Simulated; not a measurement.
# BAs (honeycomb bilayer): band edges against the vacuum level

Wanted: ionisation potential and electron affinity of BAs (honeycomb bilayer) from density functionals and G0W0.

Program: an electronic-structure code. Level of theory: density functionals and G0W0, plane waves, PAW, Coulomb interaction cut off across the vacuum. Results are calculated unless marked as measured.

### Step 1. The starting structure

The cell holds 4 atoms: 2 B and 2 As. Its edges and angles: a = 3.372 Å, b = 3.372 Å, c = 30.500 Å, α = 90.0°, β = 90.0°, γ = 120.0°. Regions: layer 1 (BAs-hc), 2 atoms (1 B and 1 As); layer 2 (BAs-hc), 2 atoms (1 B and 1 As). Vacuum lies along c.

The structure was relaxed with PBE-D3(BJ). The runs that relaxed it are not among those shown. The Coulomb interaction is cut off across the vacuum.

### Step 2. PBE, 6×6×1 mesh

Levels along a band path, at the cheap level, show where the edges lie and whether the meshes to come will hold them.

This step: DFT, PBE, plane waves, PAW; PAW set soft_1.

Contents of input.yaml:

```yaml
crystal:
  lattice:
    - [3.3724150749, 0.0, 0.0]
    - [-1.6862075375, 2.920597127, 0.0]
    - [0.0, 0.0, 30.5]
  atoms:
    - { symbol: B, position: [0.3333333333, 0.6666666667, 0.4401952518] }
    - { symbol: As, position: [0.6666666667, 0.3333333333, 0.4402614248] }
    - { symbol: B, position: [0.3333333333, 0.6666666667, 0.5598047482] }
    - { symbol: As, position: [0.0, 0.0, 0.5597385752] }
  periodic: [true, true, false]
kpoints:
  mp_grid: { grid: [6, 6, 1] }
  band_path:
    path:
      - [0, 0, 0]
      - [0.5, 0, 0]
      - [0.3333333333333, 0.3333333333333, 0]
      - [0, 0, 0]
    npoints: 10
hamiltonian:
  xc: pbe
  pseudopotentials: { kind: paw, paw: { folder: soft_1 } }
scf:
  occupations: { method: fermi_dirac, width: 0.02 }
  n_extra_bands: 5
output:
  eigenvalues: true
  write_density: true
  write_potential: true
  elf: true
  volumetric_format: npy
```

Run with:

```bash
dft run input.yaml --threads 4 --pin off --max-ram 17510MiB --backend cpu --events-out ev --progress --plain --runs-dir out
```

Numbers of over 12 decimals in the logs are rounded to 6 here.

Log:

```text
scf.n_extra_bands = 5 over 18 filled bands (N_el = 36.0): the run solves 23 bands
Engine: dft, aarch64-unknown-linux-gnu
Pseudopotentials: kind: paw
Pseudopotential: B, paw, valence charge 3, recommended cutoff 420 eV (normal), soft_1/B.paw
Pseudopotential: As, paw, valence charge 15, recommended cutoff 420 eV (normal), soft_1/As.paw
Functional definition: PBE
  parameter kappa = 0.804
  parameter beta = 0.066725
  exchange = pbe_x(kappa = kappa, mu = beta*pi^2/3)
  correlation = pbe_c(beta = beta)
Crystal: 4 atoms, lattice volume = 300.409 Å³
Basis set: ecut = 420 eV, 5897 PW (Γ)
Bands: 23, of which v1, the nominal top of the filled ones, is band 18 counted from 1 (17 counted from 0)
Symmetry: 12 space group operations
Space group: P-3m1 (ITA 164), of the structure as read, at distance tolerance 6.7e-5 Å
k-points: 7 of 36
Non-local potential: B, projectors of the file, l = 0: 2, l = 1: 2, l = 2: 1
Non-local potential: As, projectors of the file, l = 0: 2, l = 1: 2, l = 2: 3, l = 3: 1
PAW form: soft (Blöchl's): semilocal exchange-correlation on the pseudo side does not see the compensation charge
PAW one-centre angular grid: B, 110 points (default); XC on 64 Gauss nodes
PAW one-centre angular grid: As, 590 points (default); XC on 64 Gauss nodes
Initial density: superposition of atomic densities (neutral atoms: chi_scale 0, normalization atom)
Initial wavefunctions: pseudopotential atomic-orbital guess
Functional: x = pbe(κ = 0.804, μ = 0.219515), c = pbe(β = 0.066725)
SCF iter   1: F=—  HF=-10023.902885 eV  |F-HF|=—  |Δ(HF+E_count)|=         —  Δρ=3.28e-2  dr2=4.43e0  ethr=3.10e-3  ⟨swp⟩=12.3  Hψ=1099  notcnv=0
preconditioner: auto → LDOS  [metal: Δε(μ)=0.000 eV  Ē_g=10.395 eV  σ=0.020 eV  W_gap=0.00  n_scr=18 (ndim 8)  ℏωp=8.6 eV  f_vac=0.729  D(μ)=2.78/eV (n_scr^D=12)  β→1.0]
SCF iter   2: F=—  HF=-10023.726224 eV  |F-HF|=—  |Δ(HF+E_count)|=   1.77e-1  Δρ=2.88e-2  dr2=3.58e0  ethr=3.10e-3  ⟨swp⟩=5.4  Hψ=412  notcnv=0  defer=6
preconditioner: auto → Resta (q_TF=auto, 1.916 Å⁻¹)  ε∞=1.7  [insulator: Δε(μ)=1.331 eV  Ē_g=10.111 eV  σ=0.020 eV  W_gap=1.00  n_scr=18 (ndim 8)  ℏωp=8.6 eV  f_vac=0.738  D(μ)=0.00/eV (n_scr^D=0)  ε∞_Penn≈1.7  vacuum switching on, ρ_ref=7.4e-3 e/Å³  β→0.5]
SCF iter   3: F=—  HF=-10022.631964 eV  |F-HF|=—  |Δ(HF+E_count)|=    1.09e0  Δρ=5.77e-3  dr2=6.57e-2  ethr=3.10e-3  ⟨swp⟩=4.0  Hψ=365  notcnv=0  defer=7
SCF iter   4: F=—  HF=-10022.635521 eV  |F-HF|=—  |Δ(HF+E_count)|=   3.56e-3  Δρ=1.49e-3  dr2=9.44e-3  ethr=1.82e-4  ⟨swp⟩=4.7  Hψ=398  notcnv=0  defer=6
SCF iter   5: F=—  HF=-10022.631507 eV  |F-HF|=—  |Δ(HF+E_count)|=   4.01e-3  Δρ=5.27e-4  dr2=1.15e-3  ethr=2.62e-5  ⟨swp⟩=3.1  Hψ=333  notcnv=0  defer=6
SCF iter   6: F=—  HF=-10022.631262 eV  |F-HF|=—  |Δ(HF+E_count)|=   2.45e-4  Δρ=1.64e-4  dr2=1.50e-4  ethr=3.19e-6  ⟨swp⟩=3.0  Hψ=273  notcnv=0  defer=6
SCF iter   7: F=—  HF=-10022.631262 eV  |F-HF|=—  |Δ(HF+E_count)|=   4.70e-7  Δρ=7.44e-5  dr2=2.84e-5  ethr=4.17e-7  ⟨swp⟩=3.0  Hψ=256  notcnv=0  defer=6
SCF iter   8: F=—  HF=-10022.631261 eV  |F-HF|=—  |Δ(HF+E_count)|=   5.55e-7  Δρ=1.42e-5  dr2=4.30e-7  ethr=7.88e-8  ⟨swp⟩=2.9  Hψ=272  notcnv=0  defer=6
SCF iter   9: F=—  HF=-10022.631262 eV  |F-HF|=—  |Δ(HF+E_count)|=   4.13e-7  Δρ=6.13e-6  dr2=1.66e-7  ethr=2.78e-10  ⟨swp⟩=15.0  Hψ=905  notcnv=0
SCF iter  10: F=-10022.631262 eV  HF=-10022.631262 eV  |F-HF|=6.00e-11  |Δ(HF+E_count)|=   4.05e-8  Δρ=7.08e-7  dr2=1.89e-9  ethr=2.78e-10  ⟨swp⟩=3.4  Hψ=316  notcnv=0
SCF 1 converged in 10 iterations: F = -10022.631262 eV  dr2 = 1.89e-9
[...]
NSCF: frozen V_eff on 31 k-points
WARN: The output density's exchange-correlation potential varies sharply where the density is thin. Do not read a vacuum level from v_tot or v_xc, or from such a field of the output density. On a cell that repeats whose density bears no net charge and no dipole along the vacuum's axis use v_es (v_loc + v_h of the components); under efield.dipole_correction with no amplitude use v_es + v_field, which holds any externa [...]
SCF converged after 10 iterations
Free energy (F): -10022.631262 eV
Harris-Foulkes:  -10022.631262 eV  (|F-HF|=6.00e-11)
Internal energy: -10022.631199 eV  (E = F + TS)
E sigma→0 (E₀):  -10022.631230 eV
Entropy (-TS):   -0.000063 eV (-0.016 meV/atom)
Fermi energy:    -4.846827 eV
--- Per-component energies (eV) ---
  E_band       = -984.592191
  E_kinetic    = 289.409961
  E_local      = -69729.922138  (includes V_loc(G=0)·N_el)
  E_nonlocal   = -768.127198
  E_hartree    = 34838.415134
  E_xc         = -203.837413
  E_vxc        = -221.233555  (∫ρ·V_xc dr)
  E_paw        = -4184.390268  (= ΣΔE_a)
  E_vpaw       = -231.544830  (= ΣTr[D̂ρ^β])
  E_aug_tail   = 0.000001  (compensation charges beyond the density's cutoff)
  E_ewald      = 29735.820722
  E_smearing   = -0.000063  (= −TS)
  E_closure    = -0.000000  (closes the sum)
  Σ components = -10022.631262   (vs F -10022.631262, Δ=0.00e0)
--- Band table (eV; the first three rows and the last of 7) ---
  k-point 0: bands = [... 14 lower, -6.4846, -6.4846, -6.4440, -6.4440, -1.2509 (-1.2510°), -1.0586 (-1.0588°), -1.0328 (-1.0328°), -0.5605, ... 1 higher]
  k-point 1: bands = [... 14 lower, -8.4304, -7.7692, -7.2101, -7.1264, -1.3570 (-1.3570°), -1.1307 (-1.1307°), -0.7029 (-0.7031°), -0.1143, ... 1 higher]
  k-point 2: bands = [... 14 lower, -8.2089, -8.1051, -7.8109, -6.6176, -2.2517, -2.1222, -1.8554, -1.2104, ... 1 higher]
  k-point 6: bands = [... 14 lower, -10.9728, -10.9728, -4.9865, -4.9865, -4.7210, -3.6626, 1.2281, 1.2281, ... 1 higher]
  ° read free of the cell's end (the report's vacuum.weakly_bound_levels)
```

It took 2.9 s on 4 threads of Arm Neoverse V1, shared host; peak memory 0.61 GiB.

This step gave:

```
filled bands                    : 18
gap                             : 0.2655 eV
valence top at                  : K
conduction bottom at            : K
least direct gap                : 0.2655 eV
cell height                     : 30.50 Å
thickness between outer atoms   : 3.648 Å
ionisation potential (top face) : 4.986 eV
electron affinity (top face)    : 4.721 eV
```

The gap is direct, at (0.333, 0.333, 0.000).

The planar mean of the electrostatic potential energy by height above the sheet's middle:

height above the sheet's middle (Å), planar mean of the electrostatic potential energy (eV) and a bar from the least value:
```
     -6.0        0.0 ##############################
     -5.5        0.0 ##############################
     -5.0        0.0 ##############################
     -4.5        0.0 ##############################
     -4.0       -0.1 ##############################
     -3.5       -0.6 #############################
     -3.0       -2.3 #########################
     -2.5       -9.0 ##########
     -2.0      -13.8 
     -1.5      -13.3 #
     -1.0       -6.7 ################
     -0.5       -1.6 ##########################
      0.0       -0.7 ############################
      0.5       -1.6 ##########################
      1.0       -6.7 ################
      1.5      -13.3 #
      2.0      -13.8 
      2.5       -9.0 ##########
      3.0       -2.3 #########################
      3.5       -0.6 #############################
      4.0       -0.1 ##############################
      4.5        0.0 ##############################
      5.0        0.0 ##############################
      5.5        0.0 ##############################
      6.0        0.0 ##############################
```

### Step 3. HSE06, 6×6×1 mesh

The screened hybrid is the usual rung above semilocal functionals: a quarter of exact exchange, cut off beyond a few ångström.

This step: DFT, HSE06, plane waves, PAW; PAW set soft_1.

input.yaml: that of step 2 with these lines changed.

```diff
@@ -14,13 +14,9 @@
   band_path:
-    path:
-      - [0, 0, 0]
-      - [0.5, 0, 0]
-      - [0.3333333333333, 0.3333333333333, 0]
-      - [0, 0, 0]
-    npoints: 10
+    path: [[0.0, 0.0, 0.0], [0.5, 0.0, 0.0], [0.3333333333, 0.3333333333, 0.0]]
+    npoints: 1
 hamiltonian:
-  xc: pbe
+  xc: hse06
   pseudopotentials: { kind: paw, paw: { folder: soft_1 } }
 scf:
-  occupations: { method: fermi_dirac, width: 0.02 }
+  occupations: { method: fixed }
   n_extra_bands: 5
@@ -28,5 +24 @@
   eigenvalues: true
-  write_density: true
-  write_potential: true
-  elf: true
-  volumetric_format: npy
```

Log:

```text
[...]
davidson cushion auto → on  (no smearing: the cushion is to keep the highest requested band from converging to the state above it; pin scf.eigensolver.cushion to override)
Crystal: 4 atoms, lattice volume = 300.409 Å³
Basis set: ecut = 420 eV, 5897 PW (Γ)
Bands: 23, of which v1, the nominal top of the filled ones, is band 18 counted from 1 (17 counted from 0)
[... 1 set-up line left out ...]
[...]
k-points: 7 of 36
[...]
iter 1 solved again at ethr=1.18e-2 eV; its pass at ethr=1.00e-1 eV (dr2=4.24e0 eV) is discarded
[...]
SCF iter   8: F=-10022.629654 eV  HF=-10022.629654 eV  |F-HF|=8.22e-8  |Δ(HF+E_count)|=   1.07e-7  Δρ=1.22e-5  dr2=2.77e-7  ethr=2.22e-8  ⟨swp⟩=3.6  Hψ=429  notcnv=0  defer=2
SCF 1 stopped early in 8 iterations: F = -10022.629654 eV  dr2 = 2.77e-7
[...]
NSCF: frozen V_eff on 3 k-points
hybrid SCF converged: 2 outer / 11 inner (+8 warm-up), last move |dexx| = 1.47e-6 eV, tail = 2.02e-7 eV
Stability not checked: this state was not tested for a lower state beside it, because the functional holds exact exchange (a hybrid, or Hartree-Fock), whose exchange loop this test does not read (fock_operator; see scf.lower_state_search)
Free energy (F): -10025.193618 eV
Frozen-core exchange: fock
[...]
Internal energy: -10025.193618 eV  (E = F + TS)
E sigma→0 (E₀):  -10025.193618 eV
Fermi energy:    -5.311426 eV
[...]
--- Band table (eV; the first three rows and the last of 7) ---
  k-point 0: bands = [... 14 lower, -7.1651, -7.1651, -7.1204, -7.1204, -1.0511, -0.5062, -0.4898, -0.3239, ... 1 higher]
  k-point 1: bands = [... 14 lower, -9.2483, -8.5022, -7.9407, -7.8496, -0.9023, -0.6381, -0.5451, 0.0142, ... 1 higher]
  k-point 2: bands = [... 14 lower, -9.0310, -8.9169, -8.5001, -7.1626, -1.8823, -1.7802, -1.4596, -0.7617, ... 1 higher]
  k-point 6: bands = [... 14 lower, -12.0219, -12.0219, -5.3114, -5.3114, -4.6766, -3.4634, 1.6116, 1.6116, ... 1 higher]
  the weakly bound empty levels are not read free of the cell's end (exact_exchange)
```

Elapsed: 55 s, on 4 threads; peak memory 3.8 GiB; 3.4 min of CPU time.

Numbers from this step:

| Item | Value |
| --- | --- |
| gap | 0.6348 eV |
| valence top at | K |
| conduction bottom at | K |
| least direct gap | 0.6348 eV |
| cell height | 30.50 Å |
| thickness between outer atoms | 3.648 Å |
| ionisation potential (top face) | 5.311 eV |
| electron affinity (top face) | 4.677 eV |
| exact-exchange fraction | 0.25 |

The gap stands +0.37 eV against PBE.

### Step 4. G0W0@PBE, 197 bands, 6×6×1 mesh

G0W0 replaces the xc potential by the self-energy, built once from these orbitals. Only a window of levels is corrected, while the sums run over the empty bands that the input names. This step takes PAW set soft_1 files.

This step: G0W0 on PBE, plane waves, PAW; PAW set soft_1.

input.yaml: that of step 3 with these lines changed.

```diff
@@ -13,7 +13,4 @@
   mp_grid: { grid: [6, 6, 1] }
-  band_path:
-    path: [[0.0, 0.0, 0.0], [0.5, 0.0, 0.0], [0.3333333333, 0.3333333333, 0.0]]
-    npoints: 1
 hamiltonian:
-  xc: hse06
+  xc: pbe
   pseudopotentials: { kind: paw, paw: { folder: soft_1 } }
@@ -21,4 +18,7 @@
   occupations: { method: fixed }
-  n_extra_bands: 5
-output:
-  eigenvalues: true
+gw:
+  n_empty_bands: 179
+  ecut_chi: 41
+  qp_bands: [v2, c2]
+  qp_kpoints: band_edges
+  screening: { model: contour_deformation }
```

Log:

```text
[...]
Crystal: 4 atoms, lattice volume = 300.409 Å³
Basis set: ecut = 420 eV, 5897 PW (Γ)
Bands: 22, of which v1, the nominal top of the filled ones, is band 18 counted from 1 (17 counted from 0)
[... 1 set-up line left out ...]
[...]
k-points: 7 of 36
[...]
5    20     -2.7410    -7.9894    -3.7852   -12.0751  0.5885    -2.4407    -2.4403  root ?
     6    17     -4.9864   -13.6723     1.0395   -12.7103  0.6179    -4.9101    -4.9090  root
     6    18     -4.9864   -13.6723     1.0395   -12.7103  0.6179    -4.9101    -4.9090  root
     6    19     -4.7211    -7.7756    -2.8585   -10.8466  0.6256    -4.4988    -4.5086  root
     6    20     -3.6627    -7.7163    -3.4533   -11.5294  0.8852    -3.2031    -3.3029  root
[key lines of the parts left out:]
SCF converged after 8 iterations
Free energy (F): -10022.631253 eV
Fermi energy:    -4.986433 eV
```

Elapsed: 32 s, on 4 threads; peak memory 1.1 GiB.

Numbers from this step:

| Property | Result |
| --- | --- |
| bands summed | 197 |
| plane waves in the screening matrix | 181 |
| G0W0 gap on the mesh | 0.4003 eV |
| k of the valence top | 0.3333, 0.3333, 0 |
| k of the conduction bottom | 0.3333, 0.3333, 0 |
| starting gap on the mesh | 0.2653 eV |
| least direct G0W0 gap on the computed points | 0.4003 eV |

The gap on the mesh goes from 0.27 eV to 0.40 eV, a correction of +0.14 eV. Between the two edge states, bare exchange in place of the xc potential would open the gap by 4.03 eV, and correlation takes back 3.90 eV.

### Step 5. G0W0@PBE, 461 bands, 6×6×1 mesh

Another rung: the empty bands reach about as high as the screening cutoff, so the two stay in balance.

input.yaml: that of step 4 with these lines changed.

```diff
@@ -18,5 +18,6 @@
   occupations: { method: fixed }
+  convergence: { dr2_threshold: 1.0e-10 }
 gw:
-  n_empty_bands: 179
-  ecut_chi: 41
+  n_empty_bands: 443
+  ecut_chi: 75.0
   qp_bands: [v2, c2]
```

Log:

```text
[...]
Crystal: 4 atoms, lattice volume = 300.409 Å³
Basis set: ecut = 420 eV, 5897 PW (Γ)
Bands: 22, of which v1, the nominal top of the filled ones, is band 18 counted from 1 (17 counted from 0)
[... 1 set-up line left out ...]
[...]
k-points: 7 of 36
[...]
5    20     -2.7409    -7.9893    -4.0268   -12.0752  0.5864    -2.6816    -2.6820  root ?
     6    17     -4.9864   -13.6723     0.8197   -12.7103  0.6125    -5.1331    -5.1287  root
     6    18     -4.9864   -13.6723     0.8197   -12.7103  0.6125    -5.1331    -5.1287  root
     6    19     -4.7211    -7.7756    -3.0553   -10.8466  0.6203    -4.7054    -4.7054  root
     6    20     -3.6627    -7.7163    -3.7330   -11.5295  0.7244    -3.5924    -3.5825  root
[key lines of the parts left out:]
SCF converged after 10 iterations
Free energy (F): -10022.631253 eV
Fermi energy:    -4.986431 eV
```

Elapsed: 2.4 min, on 4 threads; peak memory 2.6 GiB; 9.4 min of CPU time.

Numbers from this step:

* bands summed: 461
* plane waves in the screening matrix: 469
* G0W0 gap on the mesh: 0.4233 eV
* k of the valence top: 0.3333, 0.3333, 0
* k of the conduction bottom: 0.3333, 0.3333, 0
* starting gap on the mesh: 0.2653 eV
* least direct G0W0 gap on the computed points: 0.4233 eV

Against the run with 6×6×1 mesh, 179 empty bands, screening to 41 eV, PAW set soft_1 files, the gap moves by +0.02 eV.

### Step 6. Edges on one scale

Energies in eV below the vacuum level of the top face. Times are wall times on 4 threads of Arm Neoverse V1, shared host, good to a factor of about two.

```tsv
level	mesh	ionisation potential	electron affinity	difference	time
PBE	6×6×1	4.99	4.72	0.27	2.9 s
HSE06	6×6×1	5.31	4.68	0.63	55 s
G0W0@PBE, 197 bands	6×6×1	4.91	4.51	0.40	32 s
G0W0@PBE, 461 bands	6×6×1	5.13	4.71	0.42	2.4 min
```

### Step 7. Summary of results

* PBE: IP 4.99 eV, EA 4.72 eV
* HSE06: IP 5.31 eV, EA 4.68 eV
* G0W0@PBE, 461 bands (short of the band limit): IP 5.13 eV, EA 4.71 eV
* estimated G0W0 limit: IP 5.29 eV, EA 4.85 eV
* known limits: not at the basis limit; coarse mesh for a sheet; no spin-orbit coupling

From 197 to 461 bands the ionisation potential grows by +0.22 eV while the gap changes by +0.02 eV. A line in one over the bands estimates limits of 5.29 eV and 4.85 eV. Against PBE, G0W0 at that limit moves the valence edge by −0.31 eV and the conduction edge by −0.13 eV. Absolute G0W0 levels, the valence edge above all, usually converge more slowly with bands than the gap, and all values hold for this one mesh. The mesh in the plane is coarse for a sheet; gap and any exciton binding can still move on denser ones. The many-body steps are scalar-relativistic: spin-orbit coupling is not in them.

[Paths, hosts, dates, memory and timing lines, banners, echoed tables and standing remarks are left out of the program output.]

[Logs are printed without paths, hosts, clocks, repeated set-up lines and the standing remarks that a program may print on its own settings, such as how far it seeks lower states.]

[Runs of the session that timed out or met a known fault of the program may be left out.]

[Cells called generated may have been cut or substituted from an entry of the Crystallography Open Database or the Materials Project.]

[Hosts, paths, dates, database ids (printed as entryN), source tags and the programs' standing remarks are cut or masked in the printed files.]
